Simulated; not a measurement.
# Puckered GeS bilayer (AA) in a perpendicular field

Aim: how the puckered GeS bilayer (AA) screens a field along its normal, and what the field does to its bands. A positive field points along +c.

Method: plane-wave DFT, PBE-D3(BJ), built-in PAW.

## 1. Set-up

The cell holds 8 atoms: 4 Ge and 4 S. Cell: a = 4.470 Å, b = 3.670 Å, c = 46.780 Å, α = 90.0°, β = 90.0°, γ = 90.0°. Regions: layer 1: puckered GeS, 4 atoms (2 Ge and 2 S); layer 2: puckered GeS, 4 atoms (2 Ge and 2 S). Vacuum lies along c.

## 2. Relaxing the slab

The starting cell is a guess, so the in-plane lattice and the atoms are relaxed first, with the slab cut off from its images along the normal.

Contents of input.yaml:

```yaml
crystal:
  lattice:
    - [4.47, 0.0, 0.0]
    - [0.0, 3.67, 0.0]
    - [0.0, 0.0, 46.7799999985]
  atoms:
    - { symbol: Ge, position: [0.06, 0.0, 0.4157759727] }
    - { symbol: S, position: [0.44, 0.5, 0.4179136383] }
    - { symbol: S, position: [0.94, 0.0, 0.4657973493] }
    - { symbol: Ge, position: [0.56, 0.5, 0.467935015] }
    - { symbol: Ge, position: [0.06, 0.0, 0.532064985] }
    - { symbol: S, position: [0.44, 0.5, 0.5342026507] }
    - { symbol: S, position: [0.94, 0.0, 0.5820863617] }
    - { symbol: Ge, position: [0.56, 0.5, 0.5842240273] }
  periodic: [true, true, false]
kpoints:
  mp_grid: { grid: [8, 8, 1] }
hamiltonian:
  xc: pbe
  dispersion: d3bj
scf:
  occupations: { method: fermi_dirac, width: 0.05 }
  convergence: { dr2_threshold: 1.0e-09 }
relax:
  f_tol: 0.004
  max_steps: 90
  cell: {}
output:
  write_potential: true
  write_density: true
  volumetric_format: npy
```

Started as:

```
dft run input.yaml --threads 4 --pin off --max-ram 8192MiB --backend cpu --events-out ev --progress --plain --runs-dir out
```

Numbers of over 12 decimals in the logs are rounded to 6 here.

What it wrote:

```text
Warning: relax.cell: scf.convergence.dr2_threshold = 1e-9 eV is looser than the 2.50238978395e-10 eV advised for a relaxation that steers and ends on the stress (1e-10 eV for each atom of the cell: 8, times the square of relax.cell.stress_2d_tol = 0.05 N/m over 17.9 Å (the atoms' height at the walk's start and 5 Å past either face), 2.796e-2 GPa, over a crystal's default 0.05). What an SCF threshold leaves in a stress goes as its square root, and in the free energy as the threshold itself, and one threshold admits the most on a small cell: [figures from the program's tests cut] Set scf.convergence.dr2_threshold to 2.50238978395e-10 eV or tighter. [rest of the remark cut]
Engine: dft, x86_64-unknown-linux-gnu
Pseudopotentials: kind: paw
Pseudopotential: Ge, paw, valence charge 14, recommended cutoff 420 eV (normal), Ge.paw
Pseudopotential: S, paw, valence charge 6, recommended cutoff 420 eV (normal), S.paw
Functional definition: PBE
  parameter kappa = 0.804
  parameter beta = 0.066725
  exchange = pbe_x(kappa = kappa, mu = beta*pi^2/3)
  correlation = pbe_c(beta = beta)
Crystal: 8 atoms, lattice volume = 767.421 Å³
Basis set: ecut = 420 eV, 15055 PW (Γ), exchange–correlation on 60×50×640 points (8 copies of the dense FFT grid, shifted against one another)
Bands: 48, of which v1, the nominal top of the filled ones, is band 40 counted from 1 (39 counted from 0)
Symmetry: 4 space group operations
Space group: Pmn21 (ITA 31), of the structure as read, at distance tolerance 9.2e-5 Å
k-points: 25 of 64 (time reversal used)
Non-local potential: Ge, projectors of the file, l = 0: 2, l = 1: 2, l = 2: 3, l = 3: 1
Non-local potential: S, projectors of the file, l = 0: 2, l = 1: 2, l = 2: 2
PAW form: soft (Blöchl's): semilocal exchange-correlation on the pseudo side does not see the compensation charge
PAW one-centre angular grid: Ge, 590 points (default); XC on 64 Gauss nodes
PAW one-centre angular grid: S, 110 points (default); XC on 64 Gauss nodes
Initial density: superposition of atomic densities (neutral atoms: chi_scale 0, normalization atom), corrected by the library's trained network
Initial wavefunctions: pseudopotential atomic-orbital guess
Functional: x = pbe(κ = 0.804, μ = 0.219515), c = pbe(β = 0.066725)
SCF iter   1: F=—  HF=-20792.069563 eV  |F-HF|=—  |Δ(HF+E_count)|=         —  Δρ=1.10e-3  dr2=2.46e-2  ethr=1.77e-3  ⟨swp⟩=9.0  Hψ=5511  notcnv=0
preconditioner: auto → Resta (q_TF=auto, 1.872 Å⁻¹)  ε∞=2.0  [insulator: Δε(μ)=1.176 eV  Ē_g=8.645 eV  σ=0.050 eV  W_gap=1.00  n_scr=86 (ndim 8)  ℏωp=8.5 eV  f_vac=0.746  D(μ)=0.00/eV (n_scr^D=0)  ε∞_Penn≈2.0  vacuum switching on, ρ_ref=5.4e-3 e/Å³]
SCF iter   2: F=—  HF=-20792.066627 eV  |F-HF|=—  |Δ(HF+E_count)|=   2.94e-3  Δρ=6.95e-4  dr2=2.09e-2  ethr=3.08e-5  ⟨swp⟩=4.0  Hψ=3410  notcnv=0  defer=50
SCF iter   3: F=—  HF=-20792.064497 eV  |F-HF|=—  |Δ(HF+E_count)|=   2.13e-3  Δρ=3.97e-4  dr2=2.02e-3  ethr=2.61e-5  ⟨swp⟩=2.1  Hψ=1505  notcnv=0  defer=50
SCF iter   4: F=—  HF=-20792.064913 eV  |F-HF|=—  |Δ(HF+E_count)|=   4.16e-4  Δρ=1.40e-4  dr2=1.88e-4  ethr=2.53e-6  ⟨swp⟩=3.6  Hψ=2197  notcnv=0  defer=50
SCF iter   5: F=—  HF=-20792.064982 eV  |F-HF|=—  |Δ(HF+E_count)|=   6.84e-5  Δρ=4.12e-5  dr2=1.75e-5  ethr=2.35e-7  ⟨swp⟩=3.4  Hψ=2622  notcnv=0  defer=50
SCF iter   6: F=—  HF=-20792.065120 eV  |F-HF|=—  |Δ(HF+E_count)|=   1.39e-4  Δρ=1.25e-5  dr2=1.24e-6  ethr=2.19e-8  ⟨swp⟩=2.2  Hψ=1701  notcnv=0  defer=50
SCF iter   7: F=—  HF=-20792.065027 eV  |F-HF|=—  |Δ(HF+E_count)|=   9.38e-5  Δρ=4.38e-6  dr2=1.33e-7  ethr=1.55e-9  ⟨swp⟩=3.0  Hψ=2487  notcnv=0  defer=50
SCF iter   8: F=—  HF=-20792.065027 eV  |F-HF|=—  |Δ(HF+E_count)|=   2.28e-7  Δρ=1.13e-6  dr2=1.26e-8  ethr=1.66e-10  ⟨swp⟩=3.0  Hψ=2393  notcnv=0  defer=50
SCF iter   9: F=-20792.065027 eV  HF=-20792.065027 eV  |F-HF|=7.40e-9  |Δ(HF+E_count)|=   1.89e-8  Δρ=3.11e-7  dr2=9.32e-10  ethr=1.25e-12  ⟨swp⟩=8.7  Hψ=9440  notcnv=0
SCF 1 converged in 9 iterations: F = -20792.065027 eV  dr2 = 9.32e-10
  greatest PAW one-centre occupation: 0.998 electrons in one spin orbital (limit 2), on the Ge atom at site 4 (counted from 0), in its partial waves of l = 2
relax step   1: F+E_penalty+E_count = -20792.06502678 eV  Δ(F+E_penalty+E_count) = +0.000e0 eV  max|allowed force component| = 2.300e-1 eV/Å  Δτ_max = 0.0000 Å  P = -1.975 N/m  Ω = 767.421 Å³  fix = [c, alpha, beta]  reactions: c +0.000 N/m  (9 SCF iters, accepted)
Crystal: 8 atoms, lattice volume = 751.338 Å³
Basis set: ecut = 420 eV, 14739 PW (Γ), exchange–correlation on 60×50×640 points (8 copies of the dense FFT grid, shifted against one another)
Initial density: handed on by an earlier stage of this run
Initial wavefunctions: those handed on with the density
iter 1 solved again at ethr=1.75e-4 eV; its pass at ethr=3.10e-3 eV (dr2=1.40e-1 eV) is discarded
SCF iter   1: F=—  HF=-20792.166110 eV  |F-HF|=—  |Δ(HF+E_count)|=         —  Δρ=5.22e-3  dr2=1.42e-1  ethr=1.75e-4  ⟨swp⟩=2.5  Hψ=7432  notcnv=0
preconditioner: auto → Resta (q_TF=auto, 1.878 Å⁻¹)  ε∞=2.0  [insulator: Δε(μ)=1.343 eV  Ē_g=8.676 eV  σ=0.050 eV  W_gap=1.00  n_scr=86 (ndim 8)  ℏωp=8.6 eV  f_vac=0.737  D(μ)=0.00/eV (n_scr^D=0)  ε∞_Penn≈2.0  vacuum switching on, ρ_ref=5.5e-3 e/Å³]
SCF iter   2: F=—  HF=-20792.153754 eV  |F-HF|=—  |Δ(HF+E_count)|=   1.24e-2  Δρ=2.67e-3  dr2=3.70e-2  ethr=1.75e-4  ⟨swp⟩=2.8  Hψ=1791  notcnv=0  defer=2
SCF iter   3: F=—  HF=-20792.163118 eV  |F-HF|=—  |Δ(HF+E_count)|=   9.36e-3  Δρ=1.30e-3  dr2=7.53e-2  ethr=4.62e-5  ⟨swp⟩=4.1  Hψ=2409  notcnv=0
SCF iter   4: F=—  HF=-20792.155013 eV  |F-HF|=—  |Δ(HF+E_count)|=   8.11e-3  Δρ=3.05e-4  dr2=1.83e-3  ethr=4.62e-5  ⟨swp⟩=3.0  Hψ=1719  notcnv=0  defer=8
SCF iter   5: F=—  HF=-20792.154901 eV  |F-HF|=—  |Δ(HF+E_count)|=   1.12e-4  Δρ=1.06e-4  dr2=7.35e-5  ethr=2.28e-6  ⟨swp⟩=2.8  Hψ=1868  notcnv=0  defer=8
SCF iter   6: F=—  HF=-20792.154937 eV  |F-HF|=—  |Δ(HF+E_count)|=   3.61e-5  Δρ=3.15e-5  dr2=8.48e-6  ethr=9.19e-8  ⟨swp⟩=3.4  Hψ=2574  notcnv=0  defer=8
SCF iter   7: F=—  HF=-20792.154941 eV  |F-HF|=—  |Δ(HF+E_count)|=   3.44e-6  Δρ=7.67e-6  dr2=5.35e-7  ethr=1.06e-8  ⟨swp⟩=3.7  Hψ=2654  notcnv=0  defer=8
SCF iter   8: F=—  HF=-20792.154845 eV  |F-HF|=—  |Δ(HF+E_count)|=   9.51e-5  Δρ=2.40e-6  dr2=4.85e-8  ethr=6.69e-10  ⟨swp⟩=3.0  Hψ=2544  notcnv=0  defer=8
SCF iter   9: F=—  HF=-20792.154846 eV  |F-HF|=—  |Δ(HF+E_count)|=   1.07e-7  Δρ=8.95e-7  dr2=9.37e-9  ethr=6.06e-11  ⟨swp⟩=2.8  Hψ=2268  notcnv=0  defer=8
[...]
relax step   7: F+E_penalty+E_count = -20792.18480883 eV  Δ(F+E_penalty+E_count) = -1.087e-3 eV  max|allowed force component| = 7.045e-3 eV/Å  Δτ_max = 0.0107 Å  P = +0.022 N/m  Ω = 736.316 Å³  energy of the carried Pulay correction = +8.125e-4 eV  fix = [c, alpha, beta]  reactions: c +0.000 N/m  (7 SCF iters, accepted)
relax step   8: F+E_penalty+E_count = -20792.18502657 eV  Δ(F+E_penalty+E_count) = -2.177e-4 eV  max|allowed force component| = 5.460e-3 eV/Å  Δτ_max = 0.0040 Å  P = +0.044 N/m  Ω = 735.775 Å³  energy of the carried Pulay correction = +8.269e-4 eV  fix = [c, alpha, beta]  reactions: c +0.000 N/m  (7 SCF iters, accepted)
relax step   9: F+E_penalty+E_count = -20792.18500491 eV  Δ(F+E_penalty+E_count) = +2.165e-5 eV  max|allowed force component| = 7.456e-3 eV/Å  Δτ_max = 0.0028 Å  P = -0.042 N/m  Ω = 735.965 Å³  energy of the carried Pulay correction = +8.218e-4 eV  fix = [c, alpha, beta]  (7 SCF iters, rejected (line search))
relax step  10: F+E_penalty+E_count = -20792.18503550 eV  Δ(F+E_penalty+E_count) = -8.934e-6 eV  max|allowed force component| = 4.357e-4 eV/Å  Δτ_max = 0.0011 Å  P = -0.006 N/m  Ω = 735.974 Å³  energy of the carried Pulay correction = +8.216e-4 eV  fix = [c, alpha, beta]  reactions: c +0.000 N/m  (7 SCF iters, accepted)
Initial wavefunctions: pseudopotential atomic-orbital guess (no wavefunctions were taken with the density)
iter 1 solved again at ethr=2.11e-7 eV; its pass at ethr=3.10e-3 eV (dr2=1.68e-4 eV) is discarded
SCF iter   1: F=—  HF=-20792.177438 eV  |F-HF|=—  |Δ(HF+E_count)|=         —  Δρ=1.21e-4  dr2=2.61e-6  ethr=2.11e-7  ⟨swp⟩=5.5  Hψ=10259  notcnv=0
SCF iter   2: F=—  HF=-20792.181695 eV  |F-HF|=—  |Δ(HF+E_count)|=   4.26e-3  Δρ=6.08e-5  dr2=9.07e-7  ethr=3.26e-9  ⟨swp⟩=3.4  Hψ=2739  notcnv=0
SCF iter   3: F=—  HF=-20792.183952 eV  |F-HF|=—  |Δ(HF+E_count)|=   2.26e-3  Δρ=1.32e-5  dr2=1.27e-6  ethr=1.13e-9  ⟨swp⟩=3.3  Hψ=2116  notcnv=0
SCF iter   4: F=—  HF=-20792.184112 eV  |F-HF|=—  |Δ(HF+E_count)|=   1.61e-4  Δρ=6.09e-6  dr2=1.46e-7  ethr=1.13e-9  ⟨swp⟩=2.5  Hψ=1526  notcnv=0
SCF iter   5: F=—  HF=-20792.184191 eV  |F-HF|=—  |Δ(HF+E_count)|=   7.88e-5  Δρ=8.99e-7  dr2=1.71e-9  ethr=1.83e-10  ⟨swp⟩=2.9  Hψ=1714  notcnv=0
SCF iter   6: F=-20792.184196 eV  HF=-20792.184196 eV  |F-HF|=1.39e-7  |Δ(HF+E_count)|=   4.79e-6  Δρ=2.24e-7  dr2=2.60e-10  ethr=1.25e-12  ⟨swp⟩=16.6  Hψ=9451  notcnv=0
WARN: dispersion: an atom stands within reach of a switch of its C6 between two reference coordination numbers of its element: through that C6 alone, e_disp changes by 0.025 eV or more while the distances to its neighbours run over a stretch of 0.05 Å that contains this geometry (sites counted from 0 in the run's list of atoms or, in a supercell that it derives, in that cell's: here a list of 8) — site 3 (Ge): coordination number 3.249 (about 3.05 to 3.45 with every neighbour 0.05 Å farther or nearer), switch near 3.408 between the references 2.919 (weight 0.78) and 3.897 (weight 0.22), e_disp changing by some 0.03 eV; [rest of the remark cut]
SCF 11 converged in 6 iterations: F = -20792.184196 eV  dr2 = 2.60e-10
relax step  11: F+E_penalty+E_count = -20792.18419614 eV  Δ(F+E_penalty+E_count) = +8.394e-4 eV  max|allowed force component| = 5.121e-4 eV/Å  Δτ_max = 0.0000 Å  P = -0.005 N/m  Ω = 735.974 Å³  fix = [c, alpha, beta]  reactions: c +0.000 N/m  stress off target by 5.99e-3 N/m on what of the cell is left free  SCF on the basis re-selected at this cell (its energy is not comparable with the rows above)  (6 SCF iters)
basis re-selected at this cell: Δ(F+E_penalty+E_count) = +8.394e-4 eV, ΔP = +0.001 N/m vs the last step (what re-selecting the basis moved, of the pressure what is left beyond the Pulay correction that the steps carried, after the strain that the cell walked since its last selection, with what the two solves' SCF thresholds leave and, on support functions, any second-order correction that the steps lacked; it is no m [...]
WARN: The input density's exchange-correlation potential varies sharply where the density is thin. Do not read a vacuum level from v_tot or v_xc, or from such a field of the output density. On a cell that repeats whose density bears no net charge and no dipole along the vacuum's axis use v_es (v_loc + v_h of the components); under efield.dipole_correction with no amplitude use v_es + v_field, which holds any external [...]
dispersion: the relaxed geometry stands within reach of a switch of an atom's C6, across which e_disp changes (each atom's share, over what another start of this relaxation can change, by strains that relax.cell.fix and crystal.periodic leave, which move a neighbour at the mean distance by 0.05 Å at the most, and each atom moved with its periodic images by 0.025 Å at the most, and none along a coordinate that relax.c [...]
SCF converged after 6 iterations
Free energy (F): -20792.184196 eV
Harris-Foulkes:  -20792.184196 eV  (|F-HF|=1.39e-7)
Internal energy: -20792.184196 eV  (E = F + TS)
E sigma→0 (E₀):  -20792.184196 eV
Entropy (-TS):   -0.000000 eV (-0.000 meV/atom)
Fermi energy:    -4.141883 eV
--- Per-component energies (eV) ---
  E_band       = -1582.086046
  E_kinetic    = 861.664398
  E_local      = -308017.285172  (includes V_loc(G=0)·N_el)
  E_nonlocal   = 1770.288096
  E_hartree    = 152819.699392
  E_xc         = -688.032977
  E_vxc        = -603.396583  (∫ρ·V_xc dr)
  E_paw        = -10459.654083  (= ΣΔE_a)
  E_vpaw       = -1232.761841  (= ΣTr[D̂ρ^β])
  E_aug_tail   = 0.001196  (compensation charges beyond the density's cutoff)
  E_ewald      = 142923.250417
  E_disp       = -2.115463  (pairwise vdW)
  E_smearing   = -0.000000  (= −TS)
  E_closure    = -0.000000  (closes the sum)
  Σ components = -20792.184196   (vs F -20792.184196, Δ=0.00e0)
--- Forces (eV/Å), atoms counted from 1 ---
  atom   1  Ge     0.00016685     0.00000000     0.00008084
  atom   2  S     -0.00004977     0.00000000     0.00020886
  atom   3  S      0.00009809     0.00000000    -0.00018864
  atom   4  Ge    -0.00021776     0.00000000     0.00051212
  atom   5  Ge    -0.00021776     0.00000000    -0.00051212
  atom   6  S      0.00009809     0.00000000     0.00018864
  atom   7  S     -0.00004977     0.00000000    -0.00020886
  atom   8  Ge     0.00016685     0.00000000    -0.00008084
  max |Σ_I F_I| component: 5.19e-6 eV/Å
--- 2D stress c σ (N/m, compression-positive) ---
       -0.005995      -0.000000       0.000000
       -0.000000      -0.003310       0.000000
        0.000000       0.000000       0.000000
  P = ½ c Tr σ = -0.0047 N/m
--- Band table (eV; the first three rows and the last of 25) ---
  k-point 0: bands = [... 36 lower, -6.6112, -6.6051, -5.5086, -4.8557, -3.4540, -2.3419, -2.0674, -1.9318, ... 4 higher]
  k-point 1: bands = [... 36 lower, -6.3648, -6.2943, -5.5853, -4.8961, -3.3798, -2.2367, -1.6296, -1.4926, ... 4 higher]
  k-point 2: bands = [... 36 lower, -5.9969, -5.9741, -5.7539, -5.1166, -3.0981, -2.7317, -2.5474, -1.9522, ... 4 higher]
  k-point 24: bands = [... 36 lower, -6.8461, -6.8461, -6.0085, -6.0085, -1.5468, -1.5468, -1.4000, -1.4000, ... 4 higher]
  the weakly bound empty levels are not read free of the cell's end (no_gap_told)
--- Relaxed structure (10 steps of the walk, 9 accepted, 1 SCFs on fresh bases) ---
  F+E_penalty+E_count = -20792.18419614 eV   max|allowed force component| = 5.121e-4 eV/Å   (the final SCF, on the basis selected at the relaxed cell)
  cell:  # Å, volume = 735.9745 Å³
    - [4.245099, 0.0, 0.0]
    - [0.0, 3.706080, 0.0]
    - [0.0, 0.0, 46.7799999985]
  atoms:
    - { symbol: Ge, position: [0.057239, 0, 0.411817] }
    - { symbol: S, position: [0.443895, 0.500000, 0.415069] }
    - { symbol: S, position: [0.945464, 0, 0.462761] }
    - { symbol: Ge, position: [0.553402, 0.500000, 0.466164] }
    - { symbol: Ge, position: [0.053402, 0, 0.533836] }
    - { symbol: S, position: [0.445464, 0.500000, 0.537239] }
    - { symbol: S, position: [0.943895, 0, 0.584931] }
    - { symbol: Ge, position: [0.557239, 0.500000, 0.588183] }
```

Elapsed: 18 min, on 4 threads of Intel Xeon at 2.50GHz (Skylake/Cascade Lake), shared host; peak memory 1.5 GiB; 41 min of CPU time.

Relaxation path:

| step | energy less that of the first step (eV) | largest force component (eV/Å) | volume (Å³) |
| --- | --- | --- | --- |
| 1 | 0.0000 | 0.2300 | 767.42 |
| 2 | -0.0898 | 0.1454 | 751.34 |
| 3 | -0.0955 | 0.0936 | 723.78 |
| 4 | -0.1158 | 0.0439 | 739.36 |
| 5 | -0.1171 | 0.0205 | 738.08 |
| 6 | -0.1187 | 0.0382 | 736.17 |
| 7 | -0.1198 | 0.0070 | 736.32 |
| 8 | -0.1200 | 0.0055 | 735.77 |
| 9 | -0.1200 | 0.0075 | 735.97 |
| 10 | -0.1200 | 0.0004 | 735.97 |
| 11* | -0.1192 | 0.0005 | 735.97 |

Relaxation steps marked * repeat the geometry before them on a plane-wave basis chosen anew for their cell, so energy and pressure can jump there. Relaxation step 9 was tried and not accepted.

The run keeps the 4 symmetry operations that it works with, so distortions that break them were not tested.

| cell as run | before | after | change |
| --- | --- | --- | --- |
| a (Å) | 4.470 | 4.245 | -5.0 % |
| b (Å) | 3.670 | 3.706 | +1.0 % |

The atoms that moved most (Å, along periodic axes as changes of fractional coordinates times the final cell, across vacuum about the mean position):

| atom | dx | dy | dz | length |
| --- | --- | --- | --- | --- |
| Ge8 | -0.012 | 0.000 | 0.185 | 0.186 |
| Ge1 | -0.012 | 0.000 | -0.185 | 0.186 |
| S3 | 0.023 | 0.000 | -0.142 | 0.144 |
| S6 | 0.023 | 0.000 | 0.142 | 0.144 |
| S7 | 0.017 | 0.000 | 0.133 | 0.134 |
| S2 | 0.017 | 0.000 | -0.133 | 0.134 |
| Ge4 | -0.028 | 0.000 | -0.083 | 0.087 |
| Ge5 | -0.028 | 0.000 | 0.083 | 0.087 |

The lattice constant a goes from 4.470 to 4.245 Å.

(Continued in part 2 of 3.)

[Logs are printed without paths, hosts, clocks, repeated set-up lines and the standing remarks that a program may print on its own settings, such as how far it seeks lower states.]

[Hosts, paths, dates, database ids (printed as entryN), source tags and the programs' standing remarks are cut or masked in the printed files.]

[Maps of the electrostatic potential energy from the program leave out the sawtooth potential of an applied field or a dipole correction, so their vacuum need not be flat; planar profiles and work functions include it.]
